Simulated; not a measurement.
**Dielectric response of MgF2 (110) films**

Aim: the electronic and static ε of rutile MgF2 (110) from films of several thicknesses in a field.

Main program and level: unnamed code; plane-wave DFT, PBEsol, built-in PAW.

## 1. The starting structure

The cell holds 12 atoms: 8 F and 4 Mg. Its edges and angles: a = 3.052 Å, b = 6.541 Å, c = 23.847 Å, α = 90.0°, β = 90.0°, γ = 90.0°. It derives from MgF2 (rutile MgF2). Vacuum lies along c.

## 2. Relaxation, 12 atoms, units 2

The structure is relaxed first, because levels and dipoles at a surface follow the positions of the outer atoms.

The input, input.yaml:

```yaml
crystal:
  lattice:
    - [3.052, 0.0, 0.0]
    - [0.0, 6.54073773, 0.0]
    - [0.0, 0.0, 23.847419527]
  atoms:
    - { symbol: F, position: [0.0, 0.5, 0.3773993236] }
    - { symbol: Mg, position: [0.0, 0.0, 0.4314313891] }
    - { symbol: Mg, position: [0.5, 0.5, 0.4314313891] }
    - { symbol: F, position: [0.5, 0.803, 0.4314313891] }
    - { symbol: F, position: [0.5, 0.197, 0.4314313891] }
    - { symbol: F, position: [0.0, 0.5, 0.4854634545] }
    - { symbol: F, position: [0.0, 0.0, 0.5145365455] }
    - { symbol: Mg, position: [0.0, 0.5, 0.5685686109] }
    - { symbol: Mg, position: [0.5, 0.0, 0.5685686109] }
    - { symbol: F, position: [0.5, 0.303, 0.5685686109] }
    - { symbol: F, position: [0.5, 0.697, 0.5685686109] }
    - { symbol: F, position: [0.0, 0.0, 0.6226006764] }
kpoints:
  mp_grid: { grid: [8, 4, 1] }
hamiltonian:
  xc: pbesol
scf:
  occupations: { method: fixed }
  convergence: { dr2_threshold: 1.0e-09 }
efield:
  axis: 3
  dipole_correction: true
  ramp_position: 0.97
  ramp_width: 0.06
relax:
  f_tol: 0.003
  max_steps: 100
output:
  write_potential: true
  write_density: true
  volumetric_format: npy
```

Launch:

```bash
dft run input.yaml --threads 4 --pin off --max-ram 16384MiB --backend cpu --events-out ev --progress --plain --runs-dir out
```

Numbers of over 12 decimals in the logs are rounded to 6 here.

Output:

```text
Engine: dft, aarch64-unknown-linux-gnu
Pseudopotentials: kind: paw
Pseudopotential: F, paw, valence charge 7, recommended cutoff 420 eV (normal), F.paw
Pseudopotential: Mg, paw, valence charge 10, recommended cutoff 420 eV (normal), Mg.paw
Functional definition: PBEsol
  exchange = pbesol_x
  correlation = pbesol_c
Crystal: 12 atoms, lattice volume = 476.050 Å³
Basis set: ecut = 420 eV, 9229 PW (Γ), exchange–correlation on 48×90×320 points (8 copies of the dense FFT grid, shifted against one another)
Bands: 60, of which v1, the nominal top of the filled ones, is band 48 counted from 1 (47 counted from 0)
Symmetry: 4 space group operations
k-points: 15 of 32
Non-local potential: F, projectors of the file, l = 0: 2, l = 1: 2, l = 2: 1
Non-local potential: Mg, projectors of the file, l = 0: 3, l = 1: 2, l = 2: 1
PAW form: soft (Blöchl's): semilocal exchange-correlation on the pseudo side does not see the compensation charge
PAW frozen core: F, regenerated for the run's functional, and the local potential with it (the file was generated under x = pbe(κ = 0.804, μ = 0.219515), c = pbe(β = 0.066725))
PAW frozen core: Mg, regenerated for the run's functional, and the local potential with it (the file was generated under x = pbe(κ = 0.804, μ = 0.219515), c = pbe(β = 0.066725))
PAW one-centre angular grid: F, 110 points (default); XC on 64 Gauss nodes
PAW one-centre angular grid: Mg, 110 points (default); XC on 64 Gauss nodes
Initial density: superposition of atomic densities (neutral atoms: chi_scale 0, normalization atom), corrected by the library's trained network
Initial wavefunctions: pseudopotential atomic-orbital guess
Functional: x = pbesol(κ = 0.804, μ = 0.123457), c = pbesol(β = 0.046)
SCF iter   1: F=—  HF=-14069.692634 eV  |F-HF|=—  |Δ(HF+E_count)|=         —  Δρ=7.80e-3  dr2=2.05e-1  ethr=1.77e-3  p=0.000 e·Å  D=6.02e-14 V/Å  ΔV_dip=-0.00 eV  dr2_dipole=1.76e-9  V_vac-E_F(+/−)=7.84/7.84 eV  ⟨swp⟩=6.1  Hψ=3321  notcnv=0  defer=150
efield: sawtooth ramp at fractional position 0.9700 (set: `efield.ramp_position`, or a place that a band, a saddle search or an elastic batch's reference lends), width 0.0600; the density the first Hamiltonian is built on has a dipole p = 0.000 e·Å; the dipole correction subtracts the counter field D = 6.02e-14 V/Å, which shifts the + side's vacuum level by -0.00 eV against the − side's; the planar-averaged density in the ramp window peaks in size at 3.3e-6 e/Å³
preconditioner: auto → Resta (q_TF=auto, 2.089 Å⁻¹)  ε∞=1.7  [insulator: Δε(μ)=4.657 eV  Ē_g=16.812 eV  n_scr=64 (ndim 8)  ℏωp=13.6 eV  f_vac=0.701  ε∞_Penn≈1.7  vacuum switching on, ρ_ref=2.0e-2 e/Å³]
SCF iter   2: F=—  HF=-14069.639670 eV  |F-HF|=—  |Δ(HF+E_count)|=   5.30e-2  Δρ=2.85e-3  dr2=1.91e-2  ethr=2.13e-4  p=-0.000 e·Å  D=-1.12e-5 V/Å  ΔV_dip=0.00 eV  dr2_dipole=1.07e-9  V_vac-E_F(+/−)=8.28/8.28 eV  ⟨swp⟩=2.6  Hψ=1489  notcnv=0  defer=150
density mixer auto → msr1: gapped (density of states about μ 0.00 of a free-electron gas's, 64 screened modes)
SCF iter   3: F=—  HF=-14069.635075 eV  |F-HF|=—  |Δ(HF+E_count)|=   4.59e-3  Δρ=4.92e-4  dr2=1.94e-3  ethr=1.99e-5  p=-0.000 e·Å  D=-4.34e-6 V/Å  ΔV_dip=0.00 eV  dr2_dipole=5.51e-11  V_vac-E_F(+/−)=8.19/8.19 eV  ⟨swp⟩=3.0  Hψ=1265  notcnv=0  defer=150
SCF iter   4: F=—  HF=-14069.635277 eV  |F-HF|=—  |Δ(HF+E_count)|=   2.02e-4  Δρ=3.30e-4  dr2=2.95e-4  ethr=2.02e-6  p=-0.000 e·Å  D=-9.55e-7 V/Å  ΔV_dip=0.00 eV  dr2_dipole=2.23e-11  V_vac-E_F(+/−)=8.24/8.24 eV  ⟨swp⟩=3.3  Hψ=1576  notcnv=0  defer=150
SCF iter   5: F=—  HF=-14069.635296 eV  |F-HF|=—  |Δ(HF+E_count)|=   1.90e-5  Δρ=8.32e-5  dr2=1.55e-5  ethr=3.08e-7  p=0.000 e·Å  D=6.60e-7 V/Å  ΔV_dip=-0.00 eV  dr2_dipole=8.76e-12  V_vac-E_F(+/−)=8.24/8.24 eV  ⟨swp⟩=2.0  Hψ=1235  notcnv=0  defer=150
SCF iter   6: F=—  HF=-14069.635301 eV  |F-HF|=—  |Δ(HF+E_count)|=   5.47e-6  Δρ=2.35e-5  dr2=1.33e-6  ethr=1.61e-8  p=-0.000 e·Å  D=-7.11e-7 V/Å  ΔV_dip=0.00 eV  dr2_dipole=3.61e-12  V_vac-E_F(+/−)=8.24/8.24 eV  ⟨swp⟩=2.7  Hψ=1600  notcnv=0  defer=149
SCF iter   7: F=—  HF=-14069.635303 eV  |F-HF|=—  |Δ(HF+E_count)|=   1.97e-6  Δρ=3.73e-6  dr2=3.36e-8  ethr=1.39e-9  p=0.000 e·Å  D=3.37e-7 V/Å  ΔV_dip=-0.00 eV  dr2_dipole=3.52e-12  V_vac-E_F(+/−)=8.24/8.24 eV  ⟨swp⟩=2.0  Hψ=1379  notcnv=0  defer=149
SCF iter   8: F=—  HF=-14069.635303 eV  |F-HF|=—  |Δ(HF+E_count)|=   1.58e-8  Δρ=1.04e-6  dr2=2.94e-9  ethr=3.50e-11  p=-0.000 e·Å  D=-4.05e-7 V/Å  ΔV_dip=0.00 eV  dr2_dipole=2.80e-12  V_vac-E_F(+/−)=8.24/8.24 eV  ⟨swp⟩=2.1  Hψ=1484  notcnv=0  defer=149
SCF iter   9: F=-14069.635303 eV  HF=-14069.635303 eV  |F-HF|=5.51e-10  |Δ(HF+E_count)|=   1.32e-9  Δρ=5.43e-7  dr2=8.08e-10  ethr=1.04e-12  p=0.000 e·Å  D=1.90e-7 V/Å  ΔV_dip=-0.00 eV  dr2_dipole=1.24e-12  V_vac-E_F(+/−)=8.24/8.24 eV  ⟨swp⟩=8.8  Hψ=5266  notcnv=0
SCF 1 converged in 9 iterations: F = -14069.635303 eV  dr2 = 8.08e-10
  greatest PAW one-centre occupation: 1.000 electrons in one spin orbital (limit 2), on the Mg atom at site 8 (counted from 0), in its partial waves of l = 0
relax step   1: F+E_penalty+E_count = -14069.63530336 eV  Δ(F+E_penalty+E_count) = +0.000e0 eV  max|allowed force component| = 1.438e0 eV/Å  Δτ_max = 0.0000 Å  (9 SCF iters, accepted)
Initial density: handed on by an earlier stage of this run
Initial wavefunctions: those handed on with the density
iter 1 solved again at ethr=8.95e-5 eV; its pass at ethr=3.10e-3 eV (dr2=8.59e-2 eV) is discarded
SCF iter   1: F=—  HF=-14069.959452 eV  |F-HF|=—  |Δ(HF+E_count)|=         —  Δρ=3.54e-3  dr2=8.81e-2  ethr=8.95e-5  p=0.000 e·Å  D=1.90e-7 V/Å  ΔV_dip=-0.00 eV  dr2_dipole=1.64e-15  V_vac-E_F(+/−)=8.34/8.34 eV  ⟨swp⟩=1.5  Hψ=2920  notcnv=0  defer=150
efield: sawtooth ramp at fractional position 0.9700 (set: `efield.ramp_position`, or a place that a band, a saddle search or an elastic batch's reference lends), width 0.0600; the density the first Hamiltonian is built on has a dipole p = 0.000 e·Å; the dipole correction subtracts the counter field D = 1.90e-7 V/Å, which shifts the + side's vacuum level by -0.00 eV against the − side's; the planar-averaged density in the ramp window peaks in size at 3.7e-7 e/Å³
preconditioner: auto → Resta (q_TF=auto, 2.089 Å⁻¹)  ε∞=1.6  [insulator: Δε(μ)=5.370 eV  Ē_g=16.962 eV  n_scr=64 (ndim 8)  ℏωp=13.6 eV  f_vac=0.701  ε∞_Penn≈1.6  vacuum switching on, ρ_ref=2.1e-2 e/Å³]
[...]
relax step   3: F+E_penalty+E_count = -14070.24132846 eV  Δ(F+E_penalty+E_count) = -2.983e-1 eV  max|allowed force component| = 3.432e-1 eV/Å  Δτ_max = 0.1988 Å  (9 SCF iters, accepted)
[...]
relax step   4: F+E_penalty+E_count = -14070.26152882 eV  Δ(F+E_penalty+E_count) = -2.020e-2 eV  max|allowed force component| = 2.720e-2 eV/Å  Δτ_max = 0.0536 Å  (8 SCF iters, accepted)
[...]
relax step   5: F+E_penalty+E_count = -14070.26209129 eV  Δ(F+E_penalty+E_count) = -5.625e-4 eV  max|allowed force component| = 1.449e-2 eV/Å  Δτ_max = 0.0101 Å  (7 SCF iters, accepted)
SCF iter   1: F=—  HF=-14070.262133 eV  |F-HF|=—  |Δ(HF+E_count)|=         —  Δρ=7.55e-5  dr2=3.20e-5  ethr=2.73e-7  p=-0.000 e·Å  D=-8.93e-9 V/Å  ΔV_dip=0.00 eV  dr2_dipole=6.78e-18  V_vac-E_F(+/−)=9.15/9.15 eV  ⟨swp⟩=2.0  Hψ=1590  notcnv=0  defer=150
efield: sawtooth ramp at fractional position 0.9700 (set: `efield.ramp_position`, or a place that a band, a saddle search or an elastic batch's reference lends), width 0.0600; the density the first Hamiltonian is built on has a dipole p = -0.000 e·Å; the dipole correction subtracts the counter field D = -8.93e-9 V/Å, which shifts the + side's vacuum level by +0.00 eV against the − side's; the planar-averaged density in the ramp window peaks in size at 6.1e-7 e/Å³
preconditioner: auto → Resta (q_TF=auto, 2.089 Å⁻¹)  ε∞=1.6  [insulator: Δε(μ)=6.065 eV  Ē_g=17.141 eV  n_scr=64 (ndim 8)  ℏωp=13.6 eV  f_vac=0.696  ε∞_Penn≈1.6  vacuum switching on, ρ_ref=2.1e-2 e/Å³]
SCF iter   2: F=—  HF=-14070.262123 eV  |F-HF|=—  |Δ(HF+E_count)|=   1.00e-5  Δρ=4.07e-5  dr2=7.16e-6  ethr=3.33e-8  p=-0.000 e·Å  D=-5.58e-9 V/Å  ΔV_dip=0.00 eV  dr2_dipole=2.87e-15  V_vac-E_F(+/−)=9.15/9.15 eV  ⟨swp⟩=2.2  Hψ=1339  notcnv=0  defer=124  κ⁻¹=1.0e0(r=1)
density mixer auto → broyden: gapped, where msr1 would fit the directions that read negative (density of states about μ 0.00 of a free-electron gas's, 64 screened modes)
SCF iter   3: F=—  HF=-14070.262124 eV  |F-HF|=—  |Δ(HF+E_count)|=   8.74e-7  Δρ=1.32e-5  dr2=4.20e-7  ethr=7.46e-9  p=-0.000 e·Å  D=-2.96e-8 V/Å  ΔV_dip=0.00 eV  dr2_dipole=5.48e-15  V_vac-E_F(+/−)=9.15/9.15 eV  ⟨swp⟩=2.0  Hψ=1215  notcnv=0  defer=104  κ⁻¹=1.3e-1(r=2)
SCF iter   4: F=—  HF=-14070.262124 eV  |F-HF|=—  |Δ(HF+E_count)|=   2.05e-8  Δρ=5.52e-6  dr2=6.96e-8  ethr=4.38e-10  p=-0.000 e·Å  D=-5.22e-8 V/Å  ΔV_dip=0.00 eV  dr2_dipole=2.17e-16  V_vac-E_F(+/−)=9.15/9.15 eV  ⟨swp⟩=2.0  Hψ=1237  notcnv=0  defer=109  κ⁻¹=7.3e-3(r=3)
SCF iter   5: F=—  HF=-14070.262124 eV  |F-HF|=—  |Δ(HF+E_count)|=   2.35e-8  Δρ=9.62e-7  dr2=1.36e-9  ethr=7.25e-11  p=-0.000 e·Å  D=-5.07e-8 V/Å  ΔV_dip=0.00 eV  dr2_dipole=3.05e-14  V_vac-E_F(+/−)=9.15/9.15 eV  ⟨swp⟩=2.0  Hψ=1224  notcnv=0  defer=110  κ⁻¹=2.3e-4(r=4)
SCF iter   6: F=-14070.262124 eV  HF=-14070.262124 eV  |F-HF|=1.27e-10  |Δ(HF+E_count)|=   1.27e-9  Δρ=3.78e-7  dr2=2.55e-10  ethr=1.04e-12  p=0.000 e·Å  D=5.85e-9 V/Å  ΔV_dip=-0.00 eV  dr2_dipole=1.79e-15  V_vac-E_F(+/−)=9.15/9.15 eV  ⟨swp⟩=8.0  Hψ=4911  notcnv=0
SCF 6 converged in 6 iterations: F = -14070.262124 eV  dr2 = 2.55e-10
relax step   6: F+E_penalty+E_count = -14070.26212388 eV  Δ(F+E_penalty+E_count) = -3.259e-5 eV  max|allowed force component| = 4.046e-4 eV/Å  Δτ_max = 0.0020 Å  (6 SCF iters, accepted)
NSCF: frozen V_eff on 15 k-points
the band table was solved once a step of the walk had ended and its energy, with any forces and stress, was formed, with the checks that follow a solve (5701 applications of the Hamiltonian). They found nothing against the state; the energy, forces and stress were not computed again (output.eigenvalues in the input reference)
WARN: The output density's exchange-correlation potential varies sharply where the density is thin. Do not read a vacuum level from v_tot or v_xc, or from such a field of the output density. On a cell that repeats whose density bears no net charge and no dipole along the vacuum's axis use v_es (v_loc + v_h of the components); under efield.dipole_correction with no amplitude use v_es + v_field, which holds any externa [...]
SCF converged after 6 iterations
Stability not checked: this state was not tested for a lower state beside it, because the mixer in use, unlike msr1, does not test its closes by its own steps (another_mixer; see scf.mixing.algorithm and scf.lower_state_search)
Free energy (F): -14070.262124 eV
Harris-Foulkes:  -14070.262124 eV  (|F-HF|=1.27e-10)
Internal energy: -14070.262124 eV  (E = F + TS)
E sigma→0 (E₀):  -14070.262124 eV
Fermi energy:    -5.777736 eV
Dipole field:    D = 0.000000 V/Å  (p = 0.000000 e·Å, saw-weighted, corrected)
Work function:   Φ+ = 9.1484 eV   Φ− = 9.1484 eV
Levels:          The Fermi level and band energies are counted from a zero that moves with the ramp; work functions are not
--- Per-component energies (eV) ---
  E_band       = -2453.085560
  E_kinetic    = 1965.037890
  E_local      = -98690.198502  (includes V_loc(G=0)·N_el)
  E_nonlocal   = 973.066070
  E_hartree    = 47449.124596
  E_xc         = -748.021448
  E_vxc        = -965.578686  (∫ρ·V_xc dr)
  E_paw        = -2675.105155  (= ΣΔE_a)
  E_vpaw       = -633.677738  (= ΣTr[D̂ρ^β])
  E_aug_tail   = 0.016356  (compensation charges beyond the density's cutoff)
  E_efield     = 0.000000  (sawtooth field / dipole correction)
  E_vefield    = -0.000000  (∫n·V_field dr)
  E_ewald      = 37655.243079
  E_core_change = 0.574990  (= ΣΔE_core)
  E_smearing   = -0.000000  (= −TS)
  E_closure    = 0.000000  (closes the sum)
  Σ components = -14070.262124   (vs F -14070.262124, Δ=0.00e0)
--- Forces (eV/Å), atoms counted from 1 ---
  atom   1  F      0.00000000    -0.00000000    -0.00040452
  atom   2  Mg    -0.00000000    -0.00000000     0.00040347
  atom   3  Mg    -0.00000000    -0.00000000     0.00038685
  atom   4  F     -0.00000000    -0.00032657    -0.00019018
  atom   5  F      0.00000000     0.00032657    -0.00019018
  atom   6  F      0.00000000    -0.00000000    -0.00016503
  atom   7  F     -0.00000000     0.00000000     0.00016533
  atom   8  Mg     0.00000000     0.00000000    -0.00040379
  atom   9  Mg     0.00000000     0.00000000    -0.00038707
  atom  10  F     -0.00000000    -0.00032666     0.00019034
  atom  11  F      0.00000000     0.00032666     0.00019034
  atom  12  F     -0.00000000     0.00000000     0.00040457
  max |Σ_I F_I| component: 1.23e-7 eV/Å
--- Band table (eV; the first three rows and the last of 15) ---
  k-point 0: bands = [... 44 lower, -6.1444, -6.0628, -5.8497, -5.8162, 0.2905, 1.3011, 2.8161, 3.4771, ... 8 higher]
  k-point 1: bands = [... 44 lower, -6.1320, -6.0647, -5.8791, -5.8546, 0.6253, 1.4872, 2.9392, 3.0561, ... 8 higher]
  k-point 2: bands = [... 44 lower, -6.0912, -6.0912, -5.9009, -5.9009, 1.3935, 1.3935, 2.6007, 2.6007, ... 8 higher]
  k-point 14: bands = [... 44 lower, -5.9458, -5.9458, -5.7989, -5.7989, 4.4978, 4.4978, 5.4500, 5.4500, ... 8 higher]
--- Relaxed structure (6 steps of the walk, 6 accepted, 0 SCFs on fresh bases) ---
  F+E_penalty+E_count = -14070.26212388 eV   max|allowed force component| = 4.046e-4 eV/Å
  atoms:
    - { symbol: F, position: [2.4627219036065492e-18, 0.5, 0.371722] }
    - { symbol: Mg, position: [-3.955620844942096e-18, 1.1016229721194781e-19, 0.440551] }
    - { symbol: Mg, position: [0.500000, 0.5, 0.418558] }
    - { symbol: F, position: [0.500000, 0.811294, 0.427979] }
    - { symbol: F, position: [0.500000, 0.188706, 0.427979] }
    - { symbol: F, position: [2.707210205975011e-18, 0.5, 0.479222] }
    - { symbol: F, position: [-2.7072099591022523e-18, 1.1016229721194875e-19, 0.520778] }
    - { symbol: Mg, position: [3.955620452952862e-18, 0.5, 0.559449] }
    - { symbol: Mg, position: [0.500000, 1.1016229721195e-19, 0.581442] }
    - { symbol: F, position: [0.500000, 0.311294, 0.572021] }
    - { symbol: F, position: [0.500000, 0.688706, 0.572021] }
    - { symbol: F, position: [-2.4627223246453083e-18, 1.1016229721194875e-19, 0.628278] }
```

The job ended after 46 s (4 threads of Arm Neoverse V1, shared host; peak memory 0.97 GiB).

The steps of the relaxation:

| step | energy less that of the first step (eV) | largest force component (eV/Å) |
| --- | --- | --- |
| 1 | 0.0000 | 1.4380 |
| 2 | -0.3077 | 1.3327 |
| 3 | -0.6060 | 0.3432 |
| 4 | -0.6262 | 0.0272 |
| 5 | -0.6268 | 0.0145 |
| 6 | -0.6268 | 0.0004 |

Forces are held to the 4 operations that the run works with; a distortion that breaks them can't arise in this run.

The atoms that moved most (Å):

| atom | dx | dy | dz | length |
| --- | --- | --- | --- | --- |
| Mg9 | 0.000 | 0.000 | 0.307 | 0.307 |
| Mg3 | 0.000 | 0.000 | -0.307 | 0.307 |
| Mg2 | 0.000 | 0.000 | 0.217 | 0.217 |
| Mg8 | 0.000 | 0.000 | -0.217 | 0.217 |
| F6 | 0.000 | 0.000 | -0.149 | 0.149 |
| F7 | 0.000 | 0.000 | 0.149 | 0.149 |
| F12 | 0.000 | 0.000 | 0.135 | 0.135 |
| F1 | 0.000 | 0.000 | -0.135 | 0.135 |

Numbers from this step:

* gap on the k-mesh: 6.068 eV
* dipole along the normal: 1.12e-7 e·Å
* ionisation energy, upper face: 9.148 eV
* electron affinity, upper face: 3.080 eV

Running mean over 3.27 Å of the planar mean; the ramp of the sawtooth is left out. The electron's electrostatic potential energy less the highest filled level by z:

| z (Å) | electron's electrostatic potential energy less the highest filled level (eV) |
| --- | --- |
| 3.0 | 9.15 |
| 3.5 | 9.15 |
| 4.0 | 9.15 |
| 4.5 | 9.15 |
| 5.0 | 9.15 |
| 5.5 | 9.15 |
| 6.0 | 9.14 |
| 6.5 | 9.10 |
| 7.0 | 8.79 |
| 7.5 | 8.04 |
| 8.0 | 7.02 |
| 8.5 | 4.79 |
| 9.0 | 2.16 |
| 9.5 | 0.677 |
| 10.0 | -0.192 |
| 10.5 | -0.377 |
| 11.0 | -0.461 |
| 11.5 | -0.355 |
| 12.0 | -0.176 |
| 12.5 | -0.459 |
| 13.0 | -0.420 |
| 13.5 | -0.366 |
| 14.0 | 0.00817 |
| 14.5 | 1.04 |
| 15.0 | 2.87 |
| 15.5 | 5.61 |
| 16.0 | 7.40 |
| 16.5 | 8.30 |
| 17.0 | 8.94 |
| 17.5 | 9.12 |
| 18.0 | 9.14 |
| 18.5 | 9.15 |
| 19.0 | 9.15 |
| 19.5 | 9.15 |
| 20.0 | 9.15 |
| 20.5 | 9.15 |

The relaxation took 6 steps and lowered the energy by 0.63 eV; the largest force on the free atoms ends at 4.0e-4 eV/Å.

The gap is 6.07 eV, with the valence edge 9.15 eV and the conduction edge 3.08 eV under the upper vacuum level.

[end of part 1 of 5]

[Logs are printed without paths, hosts, clocks, repeated set-up lines and the standing remarks that a program may print on its own settings, such as how far it seeks lower states.]

[Hosts, paths, dates, database ids (printed as entryN), source tags and the programs' standing remarks are cut or masked in the printed files.]

[Maps of the electrostatic potential energy from the program leave out the sawtooth potential of an applied field or a dipole correction, so their vacuum need not be flat; planar profiles and work functions include it.]
